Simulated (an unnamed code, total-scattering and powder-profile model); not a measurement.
# Cell from a noisy scan: LiZn4As3

Simulated profile: kinematic lines, pseudo-Voigt shape with a Gaussian part from the instrument and a Lorentzian part 0.9λ/(D cos θ) + 4ε tan θ from the sample; no absorption or asymmetry.

Set-up: neutrons of λ = 1.594 Å; 5° to 80° in steps of 0.05°; instrument width H² = U tan²θ + V tan θ + W with U = 0.0683, V = -0.0846, W = 0.193 deg²; strongest peak 3000 counts, Poisson noise, background 2 % of it at low angle. The phase is pure LiZn4As3. A made-up structure: cell and coordinates come from a PBE relaxation of a made-up starting structure. Peaks picked from the smoothed scan:

```tsv
2θ (°)	height	FWHM (°)
8.786	30.1	0.516
17.588	8.1	0.513
25.768	57.5	0.248
26.399	60.3	1.149
28.245	13.8	0.513
35.423	2.0	0.587
39.410	78.5	0.514
41.793	2.8	0.444
45.083	100.0	0.537
46.869	33.4	0.431
48.686	6.8	0.350
49.601	10.8	0.553
53.010	57.6	0.641
55.231	12.6	0.467
58.689	4.9	0.966
61.406	30.1	0.538
64.288	7.1	0.491
65.461	15.4	0.524
67.104	18.6	0.669
69.257	5.6	0.560
71.848	18.7	0.645
73.889	9.1	0.513
77.451	18.4	0.548
79.326	35.7	0.552
```

Picked widths are read at half the prominence, so those of peaks with close neighbours or at the end of the range are artefacts.

Q: What cell do the peaks give, and how far can it be trusted?

On hexagonal axes (1/d² = 4(h² + hk + k²)/(3a²) + l²/c²) the peaks free of neighbours at other d are 8.786° = 003, 17.588° = 006, 28.245° = 104, 39.410° = 1 0 10, 41.793° = 0 1 11, 61.406° = 0 2 10, 65.461° = 1 1 15, 69.257° = 2 0 14. Least squares on the picked positions gives a = 4.1569 Å, c = 31.3381 Å, r.m.s. 0.0251° in 2θ. The other picked peaks are weak, overlap or lie at the end of the range, and are left out of the fit.

The simulation used a = 4.1584 Å, c = 31.3316 Å in R-3m, with crystallites of 60 nm and microstrain 0.0005; 46 lines above 0.2 % of the strongest lie in the range and 24 maxima were picked. The fitted edges miss the true ones by up to 0.0065 Å.

All indices obey -h+k+l=3n, so the lattice is rhombohedrally centred (R). The space group sets no further condition on zones or rows. Absences alone leave R3, R-3, R32, R3m and R-3m; intensities must choose among them.

Measured cost: 63 s on 4 threads of AMD EPYC 7R13 (Zen 3), shared host (unnamed code, cell relaxation, PBE, LiZn4As3, 8 atoms, k-mesh 8×8×8, cutoff 420 eV).

[Logs are printed without paths, hosts, clocks, repeated set-up lines and the standing remarks that a program may print on its own settings, such as how far it seeks lower states.]

[A formula made up here can match a known compound.]
